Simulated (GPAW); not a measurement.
## Sb chain with a P atom bridging one bond: current against bias, fitted and tested on a withheld row

System: Sb chain with a P atom bridging one bond, 8 Sb and 1 P in the cell. Cell as run: a = 9.000, b = 9.000, c = 22.200 Å, angles 90.0, 90.0, 90.0°, 9 atoms. From the study “Ballistic transport through a Sb chain with a P atom bridging one bond, cheap and dear”.

Method: GPAW LCAO, PAW setups; Landauer transmission from Green's functions with principal layers (ASE), zero bias; GPAW LCAO, PAW setups; Landauer transmission from Green's functions with principal layers (ASE), zero bias (GPAW 26.7.0). Settings shared by all rows: DZP basis, PBE, grid spacing 0.2 Å, smearing width 0.1 eV, energies (-2, 2, 0.05) eV, broadening 0.0001 eV, 1×1×4 SCF mesh, 20 k-points along the leads, period 5.5 Å, temperature 500 K. The geometry was built from estimated bond lengths and not relaxed, so the numbers describe this model structure. The run had no spin polarisation, so a magnetic state, which chains and small molecules with open shells often have, wasn't tested. Spin-orbit coupling is left out, which matters for the heavy atoms here. The currents use the zero-bias T(E) throughout, which holds only while the bias is small against the distance to the nearest feature.

Current through one cell, from the zero-bias transmission. not self-consistent under bias; the bias window is split evenly.

Results; the value marked ? is withheld:

| bias (V) | current (μA) |
| --- | --- |
| 0.1 | 13.7 |
| 0.2 | 27.3 |
| 0.5 | 68.0 |
| 1 | 134.3 |
| 1.5 | ? |
| 2 | 253.9 |

**Question.** Choose a law, fit it, and give the withheld current (bias = 1.5 V).

**Law.** With a transmission fixed at zero bias and a window split evenly, the current is odd in the bias: the first term is the conductance and the next ones follow the change of the transmission across the window. In symbols, I = c1 V + c3 V³ + c5 V⁵, with current in μA.

**Fit.** Least squares on 5 rows gives c1 = 136.59, c3 = -2.2523 and c5 = -0.039406.

| bias (V) | computed | fit | computed − fit |
| --- | --- | --- | --- |
| 0.1 | 13.7 | 13.66 | 0.04 |
| 0.2 | 27.3 | 27.30 | 0.00 |
| 0.5 | 68.0 | 68.01 | -0.01 |
| 1 | 134.3 | 134.30 | 0.00 |
| 2 | 253.9 | 253.90 | 0.00 |

In this fit the linear term is a conductance of 1.76 G₀ (G₀ = 77.48 μS).

**Prediction.** At bias = 1.5 V the law predicts 196.98 μA. The computed value is 197.0 μA, within one unit of its last digit of the prediction. The row lies between fitted rows, so this is an interpolation. The miss is of the size of the rounding of the printed values.

Run time: 45 s on 1 thread of Arm Neoverse N1, shared host (GPAW, transmission, PBE, LCAO, Sb8P, 9 atoms, k-mesh 1×1×4, basis dzp, transverse mesh 1×1).

[Hosts, paths, dates, database ids (printed as entryN), source tags and the programs' standing remarks are cut or masked in the printed files.]
